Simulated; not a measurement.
# Metal on semiconductor: Si/CdCl2/Ca, part 4 of 4

Is Si/CdCl2/Ca a contact for electrons or for holes? The semiconductor is Si diamond(111), undoped, with its far face capped by hydrogen, and the metal is Ca fcc(111), with CdCl2 1T layers between them (two layers in the relaxed core). After relaxation the nearest pair at the metal is Ca–Cl at 2.80 Å, along the normal. The common net has a side of 3.86 Å, which strains the semiconductor by -0.2 %, the layer between by +0.0 % and the metal by -1.1 %, against typed lattice constants near PBE's. The first steps treat the bulk crystals alone.

PBE+D3(BJ) DFT, plane waves, PAW files (the session's first sound run).

So far. Step 5 (T(E) from the semiconductor into the metal, atomic …): The semiconductor's channels close between -0.20 and +0.35 eV. In the worse lead the potential repeats within 7.6 meV, which the program lets pass. At one or more of this run's solves the program warned of density in the dipole ramp over its bound, where dipole, forces and levels can be off. Step 6 (The contact's transmission, atomic planes in the …): The semiconductor's channels close between -0.25 and +0.30 eV.

## 7. T(E) from the semiconductor into the metal, atomic planes in the barrier 9, gap between the electrodes 20.88 Å

Level of this step: PBE DFT, plane waves, PAW files; ballistic transmission by layer matching between semi-infinite leads.

System of this step: Si/CdCl2/Ca. The cell holds 31 atoms: 12 Si, 6 Cl, 3 Cd, 9 Ca and 1 H. Cell: a = 3.860 Å, b = 3.860 Å, c = 77.533 Å, α = 90.0°, β = 90.0°, γ = 120.0°. Regions: left electrode, 12 atoms (12 Si); barrier, 9 atoms (6 Cl and 3 Cd); right electrode, 9 atoms (9 Ca). Vacuum lies along c.

A thicker layer between them.

Contents of input.yaml:

```yaml
crystal:
  lattice:
    - [3.86, 0.0, 0.0]
    - [-1.93, 3.3428580586, 0.0]
    - [0.0, 0.0, 77.5334149055]
  atoms:
    - { symbol: Si, position: [0.0, 0.0, 0.1096301512] }
    - { symbol: Si, position: [0.33333333, 0.66666667, 0.119585217] }
    - { symbol: Si, position: [0.33333333, 0.66666667, 0.1498825273] }
    - { symbol: Si, position: [0.66666667, 0.33333333, 0.1598375931] }
    - { symbol: Si, position: [0.66666667, 0.33333333, 0.1901349033] }
    - { symbol: Si, position: [0.0, 0.0, 0.2000899691] }
    - { symbol: Si, position: [0.0, 0.0, 0.2303872794] }
    - { symbol: Si, position: [0.33333333, 0.66666667, 0.2403423452] }
    - { symbol: Si, position: [0.33333333, 0.66666667, 0.2706396554] }
    - { symbol: Si, position: [0.66666667, 0.33333333, 0.2805947212] }
    - { symbol: Si, position: [0.66666667, 0.33333333, 0.3111069038] }
    - { symbol: Si, position: [0.0, 0.0, 0.3191610236] }
    - { symbol: Cl, position: [0.0, 0.0, 0.3628890445] }
    - { symbol: Cd, position: [0.66666667, 0.33333333, 0.3815798562] }
    - { symbol: Cl, position: [0.33333333, 0.66666667, 0.4003443821] }
    - { symbol: Cl, position: [0.0, 0.0, 0.4381001686] }
    - { symbol: Cd, position: [0.66666667, 0.33333333, 0.4561756] }
    - { symbol: Cl, position: [0.33333333, 0.66666667, 0.4749401259] }
    - { symbol: Cl, position: [0.0, 0.0, 0.5126959125] }
    - { symbol: Cd, position: [0.66666667, 0.33333333, 0.5307713439] }
    - { symbol: Cl, position: [0.33333333, 0.66666667, 0.5524478927] }
    - { symbol: Ca, position: [0.33333333, 0.66666667, 0.588499008] }
    - { symbol: Ca, position: [0.66666667, 0.33333333, 0.6277839976] }
    - { symbol: Ca, position: [0.0, 0.0, 0.6678882242] }
    - { symbol: Ca, position: [0.33333333, 0.66666667, 0.7081929111] }
    - { symbol: Ca, position: [0.66666667, 0.33333333, 0.7484975981] }
    - { symbol: Ca, position: [0.0, 0.0, 0.7888022851] }
    - { symbol: Ca, position: [0.33333333, 0.66666667, 0.8291069721] }
    - { symbol: Ca, position: [0.66666667, 0.33333333, 0.8694116591] }
    - { symbol: Ca, position: [0.0, 0.0, 0.9097163461] }
    - { symbol: H, position: [0.0, 0.0, 0.0902836539] }
kpoints:
  mp_grid: { grid: [8, 8, 1] }
scf:
  occupations: { method: fermi_dirac, width: 0.1 }
  max_iter: 150
hamiltonian:
  xc: pbe
efield:
  axis: 3
  dipole_correction: true
output:
  transmission:
    kmesh: [12, 12]
    e_range: [-2.5, 2.5]
    de: 0.05
    leads: [[4, 6], [26, 27]]
  dos: { projected: true, e_range: [-6, 5], de: 0.05 }
  write_potential: true
  write_density: true
  volumetric_format: npy
```

Launch:

```console
$ dft run input.yaml --threads 4 --pin off --max-ram 12288MiB --backend cpu --events-out ev --progress --plain --runs-dir out
```

Numbers of over 12 decimals in the logs are rounded to 6 here.

What it wrote:

```text
[...]
Crystal: 31 atoms, lattice volume = 1000.447 Å³
Basis set: ecut = 420 eV, 19699 PW (Γ)
Bands: 152, of which v1, the nominal top of the filled ones, is band 121 counted from 1 (120 counted from 0)
Symmetry: 6 space group operations
[...]
k-points: 10 of 64 (time reversal used)
[...]
points     : 19, standing for a mesh of 12 x 12
[...]
channels       : 0.000000e0 a spin
[...]
slowest decay  : 0.0763 /Å at (0.0000, 0.0000)
[...]
channels       : 1.111111e0 a spin
[...]
junction   : crystal 0 to crystal 1, 16.30 to 59.60 Å
    transmission   : 0.000000e0 a spin
[...]
[key lines of the parts left out:]
SCF converged after 15 iterations
Free energy (F): -55245.817811 eV
Fermi energy:    4.567713 eV
Dipole field:    D = 0.019638 V/Å  (p = 0.108574 e·Å, saw-weighted, corrected)
Work function:   Φ+ = 2.6676 eV (in doubt: plateau slope 1.1e0 eV/Å)   Φ− = 4.3905 eV (in doubt: plateau slope 2.4e-2 eV/Å)
```

Run time: 4.6 min. Hardware: 4 threads of Arm Neoverse V1, shared host; peak memory 3.8 GiB; 18 min of CPU time.

The semiconductor's channels close between -0.25 and +0.30 eV. In the worse lead the potential repeats within 7.5 meV, which the program lets pass. At one or more of this run's solves the program warned of density in the dipole ramp over its bound, where dipole, forces and levels can be off.

## 8. The series together

Times are for 4 threads of Arm Neoverse V1, shared host. The series side by side:

```csv
no.,gap between the electrodes (Å),potential step in the lower lead (meV),time,memory (GiB)
1,9.32,7.2,3.5 min,2.6
2,15.1,4.4,3.8 min,3.1
3,20.88,3.2,4.6 min,3.8
```

The runs together. Table of transmission, zone mean by energy, zero at the Fermi level:

```csv
energy (eV),9.32,15.1,20.88
-2.400,0.00267,3.8e-5,8.7e-7
-2.200,0.00294,3.9e-5,8.1e-7
-2.000,0.00305,4.3e-5,8.7e-7
-1.800,0.00328,4.8e-5,9.8e-7
-1.600,0.00345,5.8e-5,1.2e-6
-1.400,0.00386,7.6e-5,1.8e-6
-1.200,0.00452,1.1e-4,2.8e-6
-1.000,0.00406,1.3e-4,3.8e-6
-0.800,0.00223,2.4e-5,2.6e-7
-0.600,2.7e-4,0,0
-0.400,0,0,0
-0.200,0,0,0
0.000,0,0,0
0.200,0,0,0
0.400,0.00105,1.4e-5,2.8e-7
0.500,0.00833,2.4e-5,6.5e-7
0.600,0.00488,4.4e-5,1.5e-6
0.800,3.8e-4,3.4e-5,1.1e-6
1.000,0.00336,1.9e-4,2.2e-5
1.200,0.0208,0.0169,0.0725
1.400,0.0482,0.0380,0.00184
1.450,0.0830,0.00531,0.0212
1.600,0.0111,2.5e-4,3.5e-5
1.800,0.00545,1.2e-4,4.3e-6
2.000,0.00563,1.2e-4,5.2e-6
2.200,0.00613,1.3e-4,3.7e-6
2.400,0.00875,3.6e-4,2.4e-5
```

## 9. The first cell with another functional

This step: PBEsol DFT, plane waves, PAW files; ballistic transmission by layer matching between semi-infinite leads.

System of this step: Si/CdCl2/Ca. The cell holds 25 atoms: 12 Si, 2 Cl, 1 Cd, 9 Ca and 1 H. Its edges and angles: a = 3.860 Å, b = 3.860 Å, c = 65.966 Å, α = 90.0°, β = 90.0°, γ = 120.0°. Regions: left electrode, 12 atoms (12 Si); barrier, 3 atoms (2 Cl and 1 Cd); right electrode, 9 atoms (9 Ca). Vacuum lies along c.

The first cell is run again with another functional of like gap, which tests the alignment more than the gap.

Contents of input.yaml:

```yaml
crystal:
  lattice:
    - [3.86, 0.0, 0.0]
    - [-1.93, 3.3428580586, 0.0]
    - [0.0, 0.0, 65.966089389]
  atoms:
    - { symbol: Si, position: [0.0, 0.0, 0.1288540836] }
    - { symbol: Si, position: [0.33333333, 0.66666667, 0.1405547962] }
    - { symbol: Si, position: [0.33333333, 0.66666667, 0.1761648186] }
    - { symbol: Si, position: [0.66666667, 0.33333333, 0.1878655312] }
    - { symbol: Si, position: [0.66666667, 0.33333333, 0.2234755536] }
    - { symbol: Si, position: [0.0, 0.0, 0.2351762661] }
    - { symbol: Si, position: [0.0, 0.0, 0.2707862886] }
    - { symbol: Si, position: [0.33333333, 0.66666667, 0.2824870011] }
    - { symbol: Si, position: [0.33333333, 0.66666667, 0.3180970236] }
    - { symbol: Si, position: [0.66666667, 0.33333333, 0.3297977361] }
    - { symbol: Si, position: [0.66666667, 0.33333333, 0.3656603093] }
    - { symbol: Si, position: [0.0, 0.0, 0.3751267401] }
    - { symbol: Cl, position: [0.0, 0.0, 0.4265225832] }
    - { symbol: Cd, position: [0.66666667, 0.33333333, 0.4484908774] }
    - { symbol: Cl, position: [0.33333333, 0.66666667, 0.4739684654] }
    - { symbol: Ca, position: [0.33333333, 0.66666667, 0.5163412377] }
    - { symbol: Ca, position: [0.66666667, 0.33333333, 0.5625149525] }
    - { symbol: Ca, position: [0.0, 0.0, 0.6096515596] }
    - { symbol: Ca, position: [0.33333333, 0.66666667, 0.6570237784] }
    - { symbol: Ca, position: [0.66666667, 0.33333333, 0.7043959972] }
    - { symbol: Ca, position: [0.0, 0.0, 0.751768216] }
    - { symbol: Ca, position: [0.33333333, 0.66666667, 0.7991404347] }
    - { symbol: Ca, position: [0.66666667, 0.33333333, 0.8465126535] }
    - { symbol: Ca, position: [0.0, 0.0, 0.8938848723] }
    - { symbol: H, position: [0.0, 0.0, 0.1061151277] }
kpoints:
  mp_grid: { grid: [8, 8, 1] }
scf:
  occupations: { method: fermi_dirac, width: 0.1 }
  max_iter: 150
hamiltonian:
  xc: pbesol
efield:
  axis: 3
  dipole_correction: true
output:
  transmission:
    kmesh: [12, 12]
    e_range: [-2.5, 2.5]
    de: 0.05
    leads: [[4, 6], [20, 21]]
  dos: { projected: true, e_range: [-6, 5], de: 0.05 }
  write_potential: true
  write_density: true
  volumetric_format: npy
```

What it wrote:

```text
[...]
Crystal: 25 atoms, lattice volume = 851.189 Å³
Basis set: ecut = 420 eV, 16745 PW (Γ)
Bands: 112, of which v1, the nominal top of the filled ones, is band 87 counted from 1 (86 counted from 0)
Symmetry: 6 space group operations
[...]
k-points: 10 of 64 (time reversal used)
[...]
SCF iter   1: F=—  HF=-33924.984144 eV  |F-HF|=—  |Δ(HF+E_count)|=         —  Δρ=6.70e-3  dr2=1.27e2  ethr=1.77e-3  p=0.036 e·Å  D=7.56e-3 V/Å  ΔV_dip=-0.50 eV  dr2_dipole=1.16e2  V_vac-E_F(+/−)=2.81/3.41 eV  ⟨swp⟩=19.5  Hψ=7843  notcnv=0
[...]
SCF iter  14: F=-33924.360771 eV  HF=-33924.360771 eV  |F-HF|=3.42e-8  |Δ(HF+E_count)|=   4.05e-9  Δρ=9.73e-7  dr2=4.14e-8  ethr=5.78e-11  p=0.102 e·Å  D=2.17e-2 V/Å  ΔV_dip=-1.43 eV  dr2_dipole=1.94e-11  V_vac-E_F(+/−)=2.90/4.41 eV  ⟨swp⟩=28.3  Hψ=4463  notcnv=0
[...]
SCF 1 converged in 14 iterations: F = -33924.360771 eV  dr2 = 4.14e-8
[...]
transmission: 106 of 1026 steps passed
transmission: 206 of 1026 steps passed
[...]
transmission: 1026 of 1026 steps passed
[...]
SCF converged after 14 iterations
Free energy (F): -33924.360771 eV
[...]
Internal energy: -33923.892016 eV  (E = F + TS)
E sigma→0 (E₀):  -33924.126394 eV
Entropy (-TS):   -0.468754 eV (-18.750 meV/atom)
Fermi energy:    3.949359 eV
Dipole field:    D = 0.021704 V/Å  (p = 0.102093 e·Å, saw-weighted, corrected)
Work function:   Φ+ = 2.8965 eV (in doubt: plateau slope 4.5e-1 eV/Å)   Φ− = 4.4129 eV
[...]
--- Band table (eV; the first three rows and the last of 10) ---
  k-point 0: bands = [... 83 lower, 3.4297, 3.4726, 3.6433, 3.6433, 3.9344, 4.2262, 4.5479, 4.6597, ... 21 higher]
  k-point 1: bands = [... 83 lower, 3.0196, 3.1995, 3.4410, 3.7258, 3.9731, 4.2786, 4.5910, 4.6735, ... 21 higher]
  k-point 2: bands = [... 83 lower, 2.9739, 3.1711, 3.6058, 3.9593, 4.0815, 4.4187, 4.5155, 4.7101, ... 21 higher]
  k-point 9: bands = [... 83 lower, 3.7589, 3.8265, 3.8548, 3.9296, 4.0113, 4.1542, 4.2717, 4.3393, ... 21 higher]
--- Transmission ---
  basis      : 121 plane waves across, 54 finite elements along
  points     : 19, standing for a mesh of 12 x 12
[...]
channels       : 0.000000e0 a spin
[...]
slowest decay  : 0.0609 /Å at (0.0000, 0.0000)
[...]
channels       : 1.111111e0 a spin
[...]
junction   : crystal 0 to crystal 1, 16.30 to 48.03 Å
    transmission   : 0.000000e0 a spin
[...]
```

It took 3.2 min on 4 threads; peak memory 2.6 GiB.

Numbers from this step:

- free energy: -33924.3608 eV
- Fermi energy: 3.949 eV
- potential step in the lower lead: 6.6 meV
- potential step in the upper lead: 7.4 meV

One spin. Transmission, zone mean against energy, zero at the Fermi level:

```csv
energy (eV),"transmission, zone mean"
-2.50,0.00300
-2.35,0.00311
-2.25,0.00320
-2.10,0.00338
-1.95,0.00363
-1.80,0.00380
-1.70,0.00387
-1.55,0.00418
-1.40,0.00459
-1.30,0.00484
-1.15,0.00553
-1.00,0.00529
-0.90,0.00314
-0.75,0.00259
-0.60,5.7e-4
-0.45,0
-0.35,0
-0.20,0
-0.05,0
0.00,0
0.05,0
0.20,0
0.35,0.00287
0.45,0.0252
0.60,0.00690
0.75,3.3e-4
0.90,0.00347
1.00,0.00427
1.15,0.0146
1.30,0.0388
1.40,0.0590
1.45,0.0959
1.55,0.0199
1.70,0.00815
1.80,0.00632
1.95,0.00622
2.10,0.00717
2.25,0.00611
2.35,0.00892
2.45,0.0180
2.50,0.0134
```

One spin. Open channels, zone mean against energy, zero at the Fermi level:

```csv
energy (eV),lower lead,upper lead
-2.400,1.67,0.424
-2.200,1.72,0.507
-2.000,1.59,0.590
-1.800,1.55,0.590
-1.600,1.34,0.632
-1.400,1.04,0.757
-1.200,0.854,0.840
-1.000,0.646,0.861
-0.800,0.354,0.896
-0.600,0.312,0.896
-0.400,0.146,0.833
-0.200,0.00694,0.667
0.000,0,1.11
0.200,0,0.778
0.400,0.0625,1.07
0.600,0.292,1.34
0.800,0.5,1.05
1.000,0.75,1.30
1.200,0.840,1.11
1.400,1.24,1.07
1.600,1.40,0.944
1.800,1.90,0.903
2.000,2.07,0.778
2.200,2.36,0.611
2.400,2.08,0.556
```

Projected DOS an atom over height of the atomic layer and energy from the Fermi level. Layers: H Si Si Si Si Si Si Si Si Si Si Si Si Cl Cd Cl Ca Ca Ca Ca Ca Ca Ca Ca Ca; projections on atoms miss part of the total, and the computed bands can run out at the top of the range; a column is the mean of 2 neighbouring layers, the last of those left over.

Ten even steps from '_' (0.00 states/eV) to '@' (2.13 states/eV), each cell a mean:
```
__......__________________
____________::::__________
____________..--__________
____________--....________
____________==..::......::
________________::::::::::
____....________::::::::::
__..........____::------::
..::::::::..____..........
..--------::..__........::
..----::----..__..::..::..
..--::--::--..__..........
::==------==..__..........
..::::::::::..____..______
..::::::::--..____________
::::::----::--____________
--::::::::..##--__________
........____@@**__________
____________::--__________
____________==**__________
____________==**__________
____________::==__________
```
Columns: height of the atomic layer (Å) from 7.75 to 59.0 (not evenly spaced); rows upwards: energy from the Fermi level (eV) from -6 to 1.2.

The semiconductor's channels close between -0.20 and +0.30 eV. In the worse lead the potential repeats within 7.4 meV, which the program lets pass. At one or more of this run's solves the program warned of density in the dipole ramp over its bound, where dipole, forces and levels can be off.

## 10. The same cell, other settings

This step: PBE DFT, plane waves, PAW files; ballistic transmission by layer matching between semi-infinite leads; changed: scf.occupations.method = "gaussian", scf.occupations.width = 0.001, hamiltonian.xc = "rpbe".

This run repeats an earlier one, its twin (the mis run, 3 atomic planes between the electrodes), with three settings changed (scf.occupations.method, scf.occupations.width, hamiltonian.xc; files written aside). It is meant to test how much rests on the smearing and how much rests on the functional. Where the input is shown as a difference, that is against the step before, not the twin.

input.yaml, as its differences from that of step 9:

```diff
@@ -34,6 +34,6 @@
 scf:
-  occupations: { method: fermi_dirac, width: 0.1 }
+  occupations: { method: gaussian, width: 0.001 }
   max_iter: 150
 hamiltonian:
-  xc: pbesol
+  xc: rpbe
 efield:
```

What it wrote:

```text
[...]
Crystal: 25 atoms, lattice volume = 851.189 Å³
Basis set: ecut = 420 eV, 16745 PW (Γ)
Bands: 112, of which v1, the nominal top of the filled ones, is band 87 counted from 1 (86 counted from 0)
Symmetry: 6 space group operations
[...]
k-points: 10 of 64 (time reversal used)
[...]
SCF iter   1: F=—  HF=-34504.820152 eV  |F-HF|=—  |Δ(HF+E_count)|=         —  Δρ=6.31e-3  dr2=9.04e1  ethr=1.77e-3  p=0.036 e·Å  D=7.56e-3 V/Å  ΔV_dip=-0.50 eV  dr2_dipole=7.86e1  V_vac-E_F(+/−)=2.58/3.19 eV  ⟨swp⟩=11.4  Hψ=6400  notcnv=0  defer=67
[...]
SCF iter  57: F=-34504.218863 eV  HF=-34504.218863 eV  |F-HF|=8.30e-8  |Δ(HF+E_count)|=  4.37e-10  Δρ=5.92e-7  dr2=5.74e-8  ethr=5.78e-11  p=0.115 e·Å  D=2.44e-2 V/Å  ΔV_dip=-1.61 eV  dr2_dipole=2.89e-8  V_vac-E_F(+/−)=2.67/4.37 eV  ⟨swp⟩=32.6  Hψ=10109  notcnv=0
[...]
SCF 1 converged in 57 iterations: F = -34504.218863 eV  dr2 = 5.74e-8
[...]
transmission: 106 of 1026 steps passed
transmission: 206 of 1026 steps passed
[...]
transmission: 1026 of 1026 steps passed
[...]
SCF converged after 57 iterations
Free energy (F): -34504.218863 eV
[...]
Internal energy: -34504.218708 eV  (E = F + TS)
E sigma→0 (E₀):  -34504.218786 eV
Entropy (-TS):   -0.000156 eV (-0.006 meV/atom)
Fermi energy:    4.145093 eV
Dipole field:    D = 0.024329 V/Å  (p = 0.114444 e·Å, saw-weighted, corrected)
Work function:   Φ+ = 2.6755 eV (in doubt: plateau slope 4.5e-1 eV/Å)   Φ− = 4.3683 eV
[...]
--- Band table (eV; the first three rows and the last of 10) ---
  k-point 0: bands = [... 83 lower, 3.5702, 3.6544, 3.7757, 3.7757, 4.0974, 4.4147, 4.7543, 4.8596, ... 21 higher]
  k-point 1: bands = [... 83 lower, 3.2536, 3.3403, 3.5722, 3.8954, 4.1453, 4.4717, 4.7928, 4.8601, ... 21 higher]
  k-point 2: bands = [... 83 lower, 3.1065, 3.3770, 3.8233, 4.1453, 4.2758, 4.6233, 4.6669, 4.9286, ... 21 higher]
  k-point 9: bands = [... 83 lower, 3.9635, 4.0285, 4.0557, 4.1445, 4.2121, 4.3500, 4.4743, 4.5784, ... 21 higher]
--- Transmission ---
  basis      : 121 plane waves across, 54 finite elements along
  points     : 19, standing for a mesh of 12 x 12
[...]
channels       : 0.000000e0 a spin
[...]
slowest decay  : 0.0731 /Å at (0.0000, 0.0000)
[...]
channels       : 1.111111e0 a spin
[...]
junction   : crystal 0 to crystal 1, 16.30 to 48.03 Å
    transmission   : 0.000000e0 a spin
[...]
```

It took 5.8 min on 4 threads; peak memory 2.6 GiB; 23 min of CPU time.

Numbers from this step:

```
free energy                      : -34504.2189 eV
Fermi energy                     : 4.145 eV
potential step in the lower lead : 2.6 meV
potential step in the upper lead : 24.2 meV
```

One spin. Table of transmission, zone mean by energy, zero at the Fermi level:

```csv
energy (eV),"transmission, zone mean"
-2.400,0.00230
-2.200,0.00238
-2.000,0.00258
-1.800,0.00273
-1.600,0.00300
-1.400,0.00336
-1.200,0.00398
-1.050,0.00430
-1.000,0.00388
-0.800,0.00203
-0.600,2.3e-4
-0.400,0
-0.200,0
0.000,0
0.200,0
0.400,3.5e-4
0.600,7.8e-4
0.800,1.9e-4
1.000,0.00324
1.200,0.0216
1.400,0.0530
1.600,0.00870
1.800,0.00481
2.000,0.00389
2.200,0.00656
2.400,0.00748
```

One spin. Table of open channels, zone mean by energy, zero at the Fermi level:

```csv
energy (eV),lower lead,upper lead
-2.400,1.76,0.424
-2.200,1.55,0.424
-2.000,1.59,0.590
-1.800,1.30,0.590
-1.600,1.34,0.632
-1.400,0.979,0.757
-1.200,0.688,0.840
-1.000,0.562,0.840
-0.800,0.312,0.812
-0.600,0.146,0.938
-0.400,0.146,0.833
-0.200,0,0.625
0.000,0,1.11
0.200,0,0.736
0.400,0.0417,0.986
0.600,0.125,1.19
0.800,0.333,1.05
1.000,0.583,1.34
1.200,0.75,1.40
1.400,1.03,1.15
1.600,1.40,1.07
1.800,1.69,0.861
2.000,2.15,0.819
2.200,2.19,0.694
2.400,2.28,0.5
```

Projected DOS an atom over height of the atomic layer and energy from the Fermi level. Layers: H Si Si Si Si Si Si Si Si Si Si Si Si Cl Cd Cl Ca Ca Ca Ca Ca Ca Ca Ca Ca; projections on atoms miss part of the total, and the computed bands can run out at the top of the range; a column is the mean of 2 neighbouring layers, the last of those left over.

Ten even steps from '0' (0.00 states/eV) to '9' (1.85 states/eV), each cell a mean:
```
0111100000000
0000001100000
0000002400000
0000003210000
0000005122222
0000000022223
0111100033333
0111110033333
1222221012122
1333321022212
1332331022222
1323341011111
2444441011111
1332331001010
2233331000000
2223331000000
3323223100000
1111009400000
0000009600000
0010014500000
0000015800000
0000014600000
```
Columns: height of the atomic layer (Å) from 7.75 to 59.0 (not evenly spaced); rows upwards: energy from the Fermi level (eV) from -6 to 1.2.

At one or more of this run's solves the program warned of density in the dipole ramp over its bound, where dipole, forces and levels can be off.

## 11. Outcome

- valence edge of the semiconductor lead against the Fermi level, 3 planes: -0.20 eV
- conduction edge of the semiconductor lead against the Fermi level, 3 planes: +0.35 eV
- valence edge of the semiconductor lead against the Fermi level, 6 planes: -0.25 eV
- conduction edge of the semiconductor lead against the Fermi level, 6 planes: +0.30 eV
- valence edge of the semiconductor lead against the Fermi level, 9 planes: -0.25 eV
- conduction edge of the semiconductor lead against the Fermi level, 9 planes: +0.30 eV
- valence edge of the semiconductor lead against the Fermi level, PBEsol: -0.20 eV
- conduction edge of the semiconductor lead against the Fermi level, PBEsol: +0.30 eV

What this shows: The metal's Fermi level lies in the gap of the semiconductor, 0.35 eV under the first conduction channel and 0.20 eV over the last valence one, as read in the lead, away from the contact; bands can bend on the way there. The edges are read from the typed mesh and energy grid, to 0.05 eV at best. Adding 6 atomic planes to the layer under the metal moves the conduction edge by -0.05 eV, about one grid step or less. PBEsol moves the edges to -0.20 and +0.30 eV, 0.50 eV apart on the grid against 0.55 eV. The semiconductor is undoped and only a few nanometres thick, with its far face capped by hydrogen. A semilocal functional narrows gaps, and the two barriers add up to the gap, so their sum is too small. No spin-orbit coupling, phonons, disorder or image charges enter; the interfaces are ordered, one cell wide and lattice-matched by strain. Semilocal gaps are too small, which can bring a band edge of the barrier nearer to the Fermi level than it is.

[Logs are printed without paths, hosts, clocks, repeated set-up lines and the standing remarks that a program may print on its own settings, such as how far it seeks lower states.]

[Hosts, paths, dates, database ids (printed as entryN), source tags and the programs' standing remarks are cut or masked in the printed files.]
